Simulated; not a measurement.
**Simulated STM of Ag(110)-(3x1)-Mn surface alloy**

Wanted: filled- and empty-state images of Ag(110)-(3x1)-Mn surface alloy.

Program: an electronic-structure code. Level of theory: plane-wave DFT, LDA, built-in PAW, in the first sound run; inputs show where later runs differ. Results are calculated unless marked as measured.

## (1) The starting structure

The cell holds 15 atoms: 14 Ag and 1 Mn. Cell: a = 4.090 Å, b = 8.676 Å, c = 23.084 Å, α = 90.0°, β = 90.0°, γ = 90.0°. Vacuum lies along c.

## (2) Relaxation

The structure is relaxed first, because levels and dipoles at a surface follow the positions of the outer atoms.

The input, input.yaml:

```yaml
crystal:
  lattice:
    - [4.09, 0.0, 0.0]
    - [0.0, 8.6762002052, 0.0]
    - [0.0, 0.0, 23.0841334701]
  atoms:
    - { symbol: Ag, position: [0.0, 0.0, 0.3682182834] }
    - { symbol: Ag, position: [0.0, 0.33333333, 0.3682182834] }
    - { symbol: Ag, position: [0.0, 0.66666667, 0.3682182834] }
    - { symbol: Ag, position: [0.5, 0.16666667, 0.4308601568] }
    - { symbol: Ag, position: [0.5, 0.5, 0.4308601568] }
    - { symbol: Ag, position: [0.5, 0.83333333, 0.4308601568] }
    - { symbol: Ag, position: [0.0, 0.0, 0.4935020303] }
    - { symbol: Ag, position: [0.0, 0.33333333, 0.4935020303] }
    - { symbol: Ag, position: [0.0, 0.66666667, 0.4935020303] }
    - { symbol: Ag, position: [0.5, 0.16666667, 0.5561439037] }
    - { symbol: Ag, position: [0.5, 0.5, 0.5561439037] }
    - { symbol: Ag, position: [0.5, 0.83333333, 0.5561439037] }
    - { symbol: Ag, position: [0.0, 0.0, 0.6187857772] }
    - { symbol: Ag, position: [0.0, 0.33333333, 0.6187857772] }
    - { symbol: Mn, position: [0.0, 0.66666667, 0.6317817166], spin: 3.5 }
magnetization:
  spin_polarized: true
kpoints:
  mp_grid: { grid: [7, 4, 1] }
hamiltonian:
  xc: lda
scf:
  occupations: { method: fermi_dirac, width: 0.1 }
  convergence: { dr2_threshold: 1.0e-08 }
efield:
  axis: 3
  dipole_correction: true
  ramp_position: 0.97
  ramp_width: 0.06
relax:
  f_tol: 0.015
  max_steps: 90
  constraints: [{ sites: [0, 1, 2, 3, 4, 5] }]
output:
  write_potential: true
  write_density: true
  volumetric_format: npy
```

The run is started by

```
$ dft run input.yaml --threads 8 --pin off --max-ram 12288MiB --backend cpu --events-out ev --progress --plain --runs-dir out
```

Numbers of over 12 decimals in the logs are rounded to 6 here.

The program printed:

```text
Engine: dft, x86_64-unknown-linux-gnu
Pseudopotentials: kind: paw
Pseudopotential: Ag, paw, valence charge 19, recommended cutoff 420 eV (normal), Ag.paw
Pseudopotential: Mn, paw, valence charge 15, recommended cutoff 420 eV (normal), Mn.paw
Functional definition: SPW92
  exchange = slater_x
  correlation = pw_c
Crystal: 15 atoms, lattice volume = 819.156 Å³
Basis set: ecut = 420 eV, 15993 PW (Γ)
Bands: 171, of which v1, the nominal top of the filled ones, is band 141 counted from 1 (140 counted from 0)
Symmetry: 4 space group operations
k-points: 12 of 28
Non-local potential: Ag, projectors of the file, l = 0: 3, l = 1: 2, l = 2: 2, l = 3: 1
Non-local potential: Mn, projectors of the file, l = 0: 3, l = 1: 2, l = 2: 3, l = 3: 1
PAW form: soft (Blöchl's): semilocal exchange-correlation on the pseudo side does not see the compensation charge
PAW frozen core: Ag, regenerated for the run's functional, and the local potential with it (the file was generated under x = pbe(κ = 0.804, μ = 0.219515), c = pbe(β = 0.066725))
PAW frozen core: Mn, regenerated for the run's functional, and the local potential with it (the file was generated under x = pbe(κ = 0.804, μ = 0.219515), c = pbe(β = 0.066725))
PAW one-centre angular grid: Ag, 590 points (default); XC on 64 Gauss nodes
PAW one-centre angular grid: Mn, 590 points (default); XC on 64 Gauss nodes
Initial density: superposition of atomic densities (neutral atoms: chi_scale 0, normalization atom)
Starting moments: Σ|m| = 3.5 μB on 1 of 15 sites
Initial wavefunctions: pseudopotential atomic-orbital guess
Functional: x = slater, c = lda
SCF iter   1: F=—  HF=-108250.577404 eV  |F-HF|=—  |Δ(HF+E_count)|=         —  Δρ=2.55e-2 (↑2.55e-2 ↓2.19e-2)  dr2=1.86e1  dr2_m=6.52e-1  M=4.197 μB ∫|m|=4.389 μB  β_m=1.00  ethr=3.10e-3  p=-0.000 e·Å  D=-7.40e-8 V/Å  ΔV_dip=0.00 eV  dr2_dipole=9.55e-2  V_vac-E_F(+/−)=5.01/5.01 eV  ⟨swp⟩=7.0  Hψ=16925  notcnv=0  defer=151
Mixer restart at iter 1: flushing history
efield: sawtooth ramp at fractional position 0.9700 (set: `efield.ramp_position`, or a place that a band, a saddle search or an elastic batch's reference lends), width 0.0600; the density the first Hamiltonian is built on has a dipole p = -0.000 e·Å; the dipole correction subtracts the counter field D = -7.40e-8 V/Å, which shifts the + side's vacuum level by +0.00 eV against the − side's; the planar-averaged density in the ramp window peaks in size at 3.9e-7 e/Å³
preconditioner: auto → LDOS  [metal: Δε(μ)=0.025 eV  Ē_g=7.816 eV  σ=0.100 eV  W_gap=0.06  n_scr=180 (ndim 8)  ℏωp=16.5 eV  f_vac=0.618  D(μ)=7.28/eV (n_scr^D=22)]
spin=Collinear: LDOS preconditioning applied to the charge; magnetization (m = ρ↑ − ρ↓) channel mixes plain (no charge-response kernel on spin).
SCF iter   2: F=—  HF=-108246.747706 eV  |F-HF|=—  |Δ(HF+E_count)|=    3.83e0  Δρ=8.42e-3 (↑8.42e-3 ↓7.56e-3)  dr2=2.60e0  dr2_m=1.98e-2  M=4.387 μB ∫|m|=4.622 μB  β_m=0.37  ethr=3.10e-3  p=0.014 e·Å  D=3.12e-3 V/Å  ΔV_dip=-0.07 eV  dr2_dipole=5.81e-3  V_vac-E_F(+/−)=4.78/4.85 eV  ⟨swp⟩=2.0  Hψ=7007  notcnv=0  defer=357
density mixer auto → msr1: a metal under ldos (density of states about μ 0.67 of a free-electron gas's, 180 screened modes)
SCF iter   3: F=—  HF=-108246.547295 eV  |F-HF|=—  |Δ(HF+E_count)|=   2.00e-1  Δρ=3.21e-3 (↑3.21e-3 ↓3.19e-3)  dr2=2.30e-1  dr2_m=7.02e-3  M=4.557 μB ∫|m|=4.798 μB  β_m=0.60  ethr=9.26e-4  p=0.032 e·Å  D=6.97e-3 V/Å  ΔV_dip=-0.16 eV  dr2_dipole=6.14e-3  V_vac-E_F(+/−)=4.49/4.65 eV  ⟨swp⟩=2.0  Hψ=6868  notcnv=0  defer=372
SCF iter   4: F=—  HF=-108246.777481 eV  |F-HF|=—  |Δ(HF+E_count)|=         —  Δρ=1.50e-3 (↑8.28e-4 ↓1.50e-3)  dr2=6.83e-2  dr2_m=5.41e-3  M=4.708 μB ∫|m|=4.935 μB  β_m=0.60  ethr=8.17e-5  p=0.058 e·Å  D=1.28e-2 V/Å  ΔV_dip=-0.30 eV  dr2_dipole=1.19e-2  V_vac-E_F(+/−)=4.25/4.55 eV  ⟨swp⟩=2.0  Hψ=7469  notcnv=0  defer=371
SCF iter   5: F=—  HF=-108246.775426 eV  |F-HF|=—  |Δ(HF+E_count)|=   2.06e-3  Δρ=5.49e-4 (↑3.98e-4 ↓5.49e-4)  dr2=8.11e-3  dr2_m=8.06e-4  M=4.698 μB ∫|m|=4.923 μB  β_m=0.70  ethr=2.43e-5  p=0.063 e·Å  D=1.40e-2 V/Å  ΔV_dip=-0.32 eV  dr2_dipole=1.19e-3  V_vac-E_F(+/−)=4.20/4.52 eV  ⟨swp⟩=2.4  Hψ=6464  notcnv=0  defer=370
SCF iter   6: F=—  HF=-108246.776904 eV  |F-HF|=—  |Δ(HF+E_count)|=   1.48e-3  Δρ=3.77e-4 (↑3.65e-4 ↓3.77e-4)  dr2=4.07e-3  dr2_m=1.50e-5  M=4.696 μB ∫|m|=4.921 μB  β_m=0.58  ethr=2.88e-6  p=0.067 e·Å  D=1.48e-2 V/Å  ΔV_dip=-0.34 eV  dr2_dipole=1.49e-7  V_vac-E_F(+/−)=4.19/4.53 eV  ⟨swp⟩=2.1  Hψ=7723  notcnv=0  defer=366
SCF iter   7: F=—  HF=-108246.775971 eV  |F-HF|=—  |Δ(HF+E_count)|=   9.33e-4  Δρ=4.95e-5 (↑4.95e-5 ↓4.65e-5)  dr2=6.97e-5  dr2_m=4.36e-6  M=4.695 μB ∫|m|=4.920 μB  β_m=0.61  ethr=1.45e-6  p=0.066 e·Å  D=1.47e-2 V/Å  ΔV_dip=-0.34 eV  dr2_dipole=1.18e-5  V_vac-E_F(+/−)=4.18/4.52 eV  ⟨swp⟩=2.0  Hψ=7236  notcnv=0  defer=366
SCF iter   8: F=—  HF=-108246.776003 eV  |F-HF|=—  |Δ(HF+E_count)|=   3.19e-5  Δρ=3.57e-5 (↑2.19e-5 ↓3.57e-5)  dr2=1.35e-5  dr2_m=3.41e-6  M=4.698 μB ∫|m|=4.922 μB  β_m=0.68  ethr=2.48e-8  p=0.066 e·Å  D=1.46e-2 V/Å  ΔV_dip=-0.34 eV  dr2_dipole=2.10e-9  V_vac-E_F(+/−)=4.18/4.52 eV  ⟨swp⟩=2.2  Hψ=7386  notcnv=0  defer=366
SCF iter   9: F=—  HF=-108246.776019 eV  |F-HF|=—  |Δ(HF+E_count)|=   1.64e-5  Δρ=1.45e-5 (↑1.28e-5 ↓1.45e-5)  dr2=1.24e-6  dr2_m=1.16e-6  M=4.698 μB ∫|m|=4.923 μB  β_m=0.75  ethr=4.80e-9  p=0.066 e·Å  D=1.45e-2 V/Å  ΔV_dip=-0.34 eV  dr2_dipole=3.02e-8  V_vac-E_F(+/−)=4.18/4.51 eV  ⟨swp⟩=2.0  Hψ=6707  notcnv=0  defer=366
SCF iter  10: F=—  HF=-108246.776021 eV  |F-HF|=—  |Δ(HF+E_count)|=   1.10e-6  Δρ=5.51e-6 (↑4.24e-6 ↓5.51e-6)  dr2=3.88e-7  dr2_m=8.08e-8  M=4.699 μB ∫|m|=4.923 μB  β_m=0.71  ethr=4.42e-10  p=0.066 e·Å  D=1.45e-2 V/Å  ΔV_dip=-0.34 eV  dr2_dipole=1.94e-10  V_vac-E_F(+/−)=4.18/4.51 eV  ⟨swp⟩=2.3  Hψ=7581  notcnv=0  defer=366
SCF iter  11: F=—  HF=-108246.776021 eV  |F-HF|=—  |Δ(HF+E_count)|=   1.40e-7  Δρ=1.33e-6 (↑1.07e-6 ↓1.33e-6)  dr2=4.56e-8  dr2_m=2.00e-9  M=4.699 μB ∫|m|=4.923 μB  β_m=0.63  ethr=1.38e-10  p=0.066 e·Å  D=1.45e-2 V/Å  ΔV_dip=-0.34 eV  dr2_dipole=9.29e-10  V_vac-E_F(+/−)=4.18/4.51 eV  ⟨swp⟩=2.0  Hψ=7289  notcnv=0  defer=366
iter 12 did not close the SCF: its close was put off for the exchange–correlation potential of the local minority spin (scf_convergence_deferred on its scf_iter line)
[...]
preconditioner: auto → LDOS  [metal: Δε(μ)=0.042 eV  Ē_g=8.516 eV  σ=0.100 eV  W_gap=0.10  n_scr=124 (ndim 8)  ℏωp=16.5 eV  f_vac=0.639  D(μ)=5.38/eV (n_scr^D=18)]
spin=Collinear: LDOS preconditioning applied to the charge; magnetization (m = ρ↑ − ρ↓) channel mixes plain (no charge-response kernel on spin).
SCF iter   2: F=—  HF=-108247.703210 eV  |F-HF|=—  |Δ(HF+E_count)|=   1.20e-4  Δρ=7.94e-5 (↑7.84e-5 ↓7.94e-5)  dr2=1.45e-4  dr2_m=7.92e-7  M=4.535 μB ∫|m|=4.766 μB  β_m=0.33  ethr=1.81e-7  p=0.020 e·Å  D=4.46e-3 V/Å  ΔV_dip=-0.10 eV  dr2_dipole=1.18e-5  V_vac-E_F(+/−)=4.41/4.51 eV  ⟨swp⟩=2.0  Hψ=7792  notcnv=0  defer=364
density mixer auto → msr1: a metal under ldos (density of states about μ 0.55 of a free-electron gas's, 180 screened modes)
SCF iter   3: F=—  HF=-108247.703177 eV  |F-HF|=—  |Δ(HF+E_count)|=   3.33e-5  Δρ=5.27e-5 (↑4.98e-5 ↓5.27e-5)  dr2=3.95e-5  dr2_m=5.43e-6  M=4.535 μB ∫|m|=4.766 μB  β_m=0.55  ethr=5.16e-8  p=0.020 e·Å  D=4.37e-3 V/Å  ΔV_dip=-0.10 eV  dr2_dipole=4.24e-6  V_vac-E_F(+/−)=4.41/4.51 eV  ⟨swp⟩=2.2  Hψ=6065  notcnv=0  defer=364
SCF iter   4: F=—  HF=-108247.703172 eV  |F-HF|=—  |Δ(HF+E_count)|=   4.89e-6  Δρ=1.31e-5 (↑1.31e-5 ↓1.08e-5)  dr2=3.88e-6  dr2_m=5.52e-8  M=4.535 μB ∫|m|=4.766 μB  β_m=0.58  ethr=1.41e-8  p=0.019 e·Å  D=4.25e-3 V/Å  ΔV_dip=-0.10 eV  dr2_dipole=7.59e-7  V_vac-E_F(+/−)=4.41/4.51 eV  ⟨swp⟩=2.0  Hψ=6680  notcnv=0  defer=363
SCF iter   5: F=—  HF=-108247.703173 eV  |F-HF|=—  |Δ(HF+E_count)|=   7.76e-7  Δρ=3.12e-6 (↑3.12e-6 ↓2.96e-6)  dr2=3.37e-7  dr2_m=2.62e-8  M=4.535 μB ∫|m|=4.766 μB  β_m=0.61  ethr=1.38e-9  p=0.019 e·Å  D=4.22e-3 V/Å  ΔV_dip=-0.10 eV  dr2_dipole=6.56e-8  V_vac-E_F(+/−)=4.42/4.51 eV  ⟨swp⟩=2.0  Hψ=7207  notcnv=0  defer=361
SCF iter   6: F=—  HF=-108247.703173 eV  |F-HF|=—  |Δ(HF+E_count)|=   3.21e-7  Δρ=1.05e-6 (↑1.05e-6 ↓9.55e-7)  dr2=2.07e-8  dr2_m=7.39e-10  M=4.535 μB ∫|m|=4.766 μB  β_m=0.63  ethr=1.20e-10  p=0.019 e·Å  D=4.20e-3 V/Å  ΔV_dip=-0.10 eV  dr2_dipole=3.35e-11  V_vac-E_F(+/−)=4.42/4.51 eV  ⟨swp⟩=2.2  Hψ=6127  notcnv=0  defer=361
SCF iter   7: F=-108247.703173 eV  HF=-108247.703173 eV  |F-HF|=2.95e-9  |Δ(HF+E_count)|=   6.81e-8  Δρ=5.15e-7 (↑3.96e-7 ↓5.15e-7)  dr2=8.73e-9  dr2_m=3.55e-10  M=4.535 μB ∫|m|=4.766 μB  ethr=3.56e-12  p=0.019 e·Å  D=4.21e-3 V/Å  ΔV_dip=-0.10 eV  dr2_dipole=5.82e-10  V_vac-E_F(+/−)=4.42/4.51 eV  ⟨swp⟩=5.9  Hψ=25815  notcnv=0
SCF 6 converged in 7 iterations: F = -108247.703173 eV  dr2 = 8.73e-9
relax step   6: F+E_penalty+E_count = -108247.70317326 eV  Δ(F+E_penalty+E_count) = -6.264e-4 eV  max|allowed force component| = 6.347e-3 eV/Å  Δτ_max = 0.0118 Å  (7 SCF iters, accepted)
NSCF: frozen V_eff on 12 k-points
the search or the solves at the SCF's close seem to have found levels that the self-consistency loop had missed (the run counts 2). By its estimate they hold under 1e-12 electrons; where the run keeps them, the occupations were computed again with them
WARN: The output density's exchange-correlation potential varies sharply where the density is thin. Do not read a vacuum level from v_tot or v_xc, or from such a field of the output density. On a cell that repeats whose density bears no net charge and no dipole along the vacuum's axis use v_es (v_loc + v_h of the components); under efield.dipole_correction with no amplitude use v_es + v_field, which holds any externa [...]
SCF converged after 7 iterations
Magnetization: 4.5349 μB (142.7674 up, 138.2326 down)
Absolute magnetization: 4.7722 μB (∫|ρ↑−ρ↓|, with the PAW one-centre terms)
Spin contamination: 0.3845 ħ² per cell (⟨S²⟩ above its minimum at these occupations)
Per-site moments (μB) at R_I (Å): [(0.00122672, 1.135560), (0.00122672, 1.135560), (0.0042616, 1.134177), (-0.00290719, 1.157722), (-6.469846284584117e-5, 1.164691), (-6.469846284616844e-5, 1.164691), (1.4227255468663537e-5, 1.111489), (1.4227255467964252e-5, 1.111489), (0.034099, 1.074587), (0.00506368, 1.148623), (0.037022, 1.119974), (0.037022, 1.119974), (0.012093, 1.111489), (0.012093, 1.111489), (4.035365, 1.074587)]
Free energy (F): -108247.703173 eV
Harris-Foulkes:  -108247.703173 eV  (|F-HF|=2.95e-9)
Internal energy: -108247.527503 eV  (E = F + TS)
E sigma→0 (E₀):  -108247.615338 eV
Entropy (-TS):   -0.175671 eV (-11.711 meV/atom)
Fermi energy:    2.165049 eV
Dipole field:    D = 0.004190 V/Å  (p = 0.018966 e·Å, saw-weighted, corrected)
Work function:   Φ+ = 4.4157 eV   Φ− = 4.5124 eV
Levels:          The Fermi level and band energies are counted from a zero that moves with the ramp; work functions are not
--- Per-component energies (eV) ---
  E_band       = -7717.321644
  E_kinetic    = 7684.428691
  E_local      = -421294.597933  (includes V_loc(G=0)·N_el)
  E_nonlocal   = 1468.175560
  E_hartree    = 206969.828520
  E_xc         = -2674.933056
  E_vxc        = -3417.368299  (∫ρ·V_xc dr)
  E_paw        = -54035.289670  (= ΣΔE_a)
  E_vpaw       = -6097.984405  (= ΣTr[D̂ρ^β])
  E_aug_tail   = 0.003627  (compensation charges beyond the density's cutoff)
  E_efield     = 0.000040  (sawtooth field / dipole correction)
  E_vefield    = 0.356105  (∫n·V_field dr)
  E_ewald      = 153624.325459
  E_core_change = 10.531258  (= ΣΔE_core)
  E_smearing   = -0.175671  (= −TS)
  E_closure    = -0.000000  (closes the sum)
  Σ components = -108247.703173   (vs F -108247.703173, Δ=0.00e0)
--- Forces (eV/Å), atoms counted from 1 ---
  atom   1  Ag     0.00000000     0.00434913     0.51441335
  atom   2  Ag     0.00000000    -0.00434913     0.51441335
  atom   3  Ag     0.00000000     0.00000000     0.48537913
  atom   4  Ag     0.00000000     0.00000000    -0.51524676
  atom   5  Ag     0.00000000    -0.01457816    -0.49921039
  atom   6  Ag     0.00000000     0.01457816    -0.49921039
  atom   7  Ag     0.00000000     0.00132261     0.00439027
  atom   8  Ag     0.00000000    -0.00132261     0.00439027
  atom   9  Ag     0.00000000     0.00000000    -0.00045312
  atom  10  Ag     0.00000000     0.00000000    -0.00106449
  atom  11  Ag     0.00000000     0.00634689    -0.00482441
  atom  12  Ag     0.00000000    -0.00634689    -0.00482441
  atom  13  Ag     0.00000000     0.00120067    -0.00160371
  atom  14  Ag     0.00000000    -0.00120067    -0.00160371
  atom  15  Mn     0.00000000     0.00000000     0.00473221
  max |Σ_I F_I| component: 3.23e-4 eV/Å
--- Band table (eV; the first three rows and the last of 24) ---
  k-point 0 ↑: bands = [... 137 lower, -0.2787, -0.0994, 0.0242, 0.0397, 0.7465, 2.3690, 2.4232, 2.9518, ... 26 higher]
  k-point 1 ↑: bands = [... 137 lower, -0.2702, 0.0022, 0.3905, 0.8425, 1.2262, 1.6636, 3.0755, 3.3654, ... 26 higher]
  k-point 2 ↑: bands = [... 137 lower, -0.2638, -0.0145, 1.0778, 1.2224, 1.7914, 1.8436, 2.7480, 2.9845, ... 26 higher]
  k-point 11 ↓: bands = [... 137 lower, 2.0533, 2.1844, 2.2994, 2.6923, 2.7550, 3.0183, 3.0450, 3.2497, ... 26 higher]
--- Relaxed structure (6 steps of the walk, 6 accepted, 0 SCFs on fresh bases) ---
  F+E_penalty+E_count = -108247.70317326 eV   max|allowed force component| = 6.347e-3 eV/Å
  atoms:
    - { symbol: Ag, position: [0.0, 1.666666671340522e-9, 0.368218] }
    - { symbol: Ag, position: [0.0, 0.333333, 0.368218] }
    - { symbol: Ag, position: [0.0, 0.666667, 0.368218] }
    - { symbol: Ag, position: [0.5, 0.166667, 0.430860] }
    - { symbol: Ag, position: [0.5, 0.500000, 0.430860] }
    - { symbol: Ag, position: [0.5, 0.833333, 0.430860] }
    - { symbol: Ag, position: [0, 0.000292303, 0.487472] }
    - { symbol: Ag, position: [0, 0.333041, 0.487472] }
    - { symbol: Ag, position: [0.0, 0.666667, 0.487327] }
    - { symbol: Ag, position: [0.5, 0.166667, 0.552441] }
    - { symbol: Ag, position: [0.5, 0.502682, 0.553412] }
    - { symbol: Ag, position: [0.5, 0.830651, 0.553412] }
    - { symbol: Ag, position: [0.0, -0.00211375, 0.604195] }
    - { symbol: Ag, position: [0.0, 0.335447, 0.604195] }
    - { symbol: Mn, position: [0.0, 0.666667, 0.600178] }
```

The job ended after 2.1 min (8 threads of AMD EPYC 9B45 (Zen 5), shared host; peak memory 5.8 GiB; 16 min of CPU time).

Step by step:

```csv
step,energy less that of the first step (eV),largest force component (eV/Å)
1,0.0000,1.5008
2,-0.4246,1.2849
3,-0.7029,0.8176
4,-0.8669,0.2431
5,-0.9265,0.0621
6,-0.9272,0.0063
```

Forces are held to the 4 operations that the run works with; a distortion that breaks them can't arise in this run.

The atoms that moved most (Å):

```csv
atom,dx,dy,dz,length
Mn15,0.000,0.000,-0.730,0.730
Ag14,0.000,0.018,-0.337,0.337
Ag13,0.000,-0.018,-0.337,0.337
Ag9,0.000,0.000,-0.143,0.143
Ag7,0.000,0.003,-0.139,0.139
Ag8,0.000,-0.003,-0.139,0.139
Ag10,0.000,0.000,-0.085,0.085
Ag11,0.000,0.023,-0.063,0.067
```

Final coordinates:

```cif
data_structure
_symmetry_space_group_name_H-M 'P 1'
_symmetry_Int_Tables_number 1
_cell_length_a 4.0900
_cell_length_b 8.6762
_cell_length_c 23.0841
_cell_angle_alpha 90.000
_cell_angle_beta 90.000
_cell_angle_gamma 90.000
_cell_volume 819.16
loop_
_atom_site_label
_atom_site_type_symbol
_atom_site_fract_x
_atom_site_fract_y
_atom_site_fract_z
_atom_site_occupancy
Ag1 Ag 0.00000 0.00000 0.36822 1
Ag2 Ag 0.00000 0.33333 0.36822 1
Ag3 Ag 0.00000 0.66667 0.36822 1
Ag4 Ag 0.50000 0.16667 0.43086 1
Ag5 Ag 0.50000 0.50000 0.43086 1
Ag6 Ag 0.50000 0.83333 0.43086 1
Ag7 Ag 0.00000 0.00029 0.48747 1
Ag8 Ag 0.00000 0.33304 0.48747 1
Ag9 Ag 0.00000 0.66667 0.48733 1
Ag10 Ag 0.50000 0.16667 0.55244 1
Ag11 Ag 0.50000 0.50268 0.55341 1
Ag12 Ag 0.50000 0.83065 0.55341 1
Ag13 Ag 0.00000 0.99789 0.60419 1
Ag14 Ag 0.00000 0.33545 0.60419 1
Mn15 Mn 0.00000 0.66667 0.60018 1
```

Numbers from this step:

```yaml
energy_at_zero_smearing: -108247.6153 eV
total_moment: 4.535 μB
work_function_upper_face: 4.416 eV
work_function_lower_face: 4.512 eV
dipole_along_the_normal: 0.01897 e·Å
step_between_the_vacuum_levels: -0.09671 eV
```

Site moment by atom:

```csv
atom,site moment (μB)
Ag1,0.00
Ag2,0.00
Ag3,0.00
Ag4,0.00
Ag5,0.00
Ag6,0.00
Ag7,0.00
Ag8,0.00
Ag9,0.03
Ag10,0.01
Ag11,0.04
Ag12,0.04
Ag13,0.01
Ag14,0.01
Mn15,4.04
```

The relaxation took 6 steps and lowered the energy by 0.93 eV; the largest force on the free atoms ends at 0.0063 eV/Å.

The work function of the upper face is 4.42 eV.

(Part 1 of 4 ends here.)

[Logs are printed without paths, hosts, clocks, repeated set-up lines and the standing remarks that a program may print on its own settings, such as how far it seeks lower states.]

[Hosts, paths, dates, database ids (printed as entryN), source tags and the programs' standing remarks are cut or masked in the printed files.]
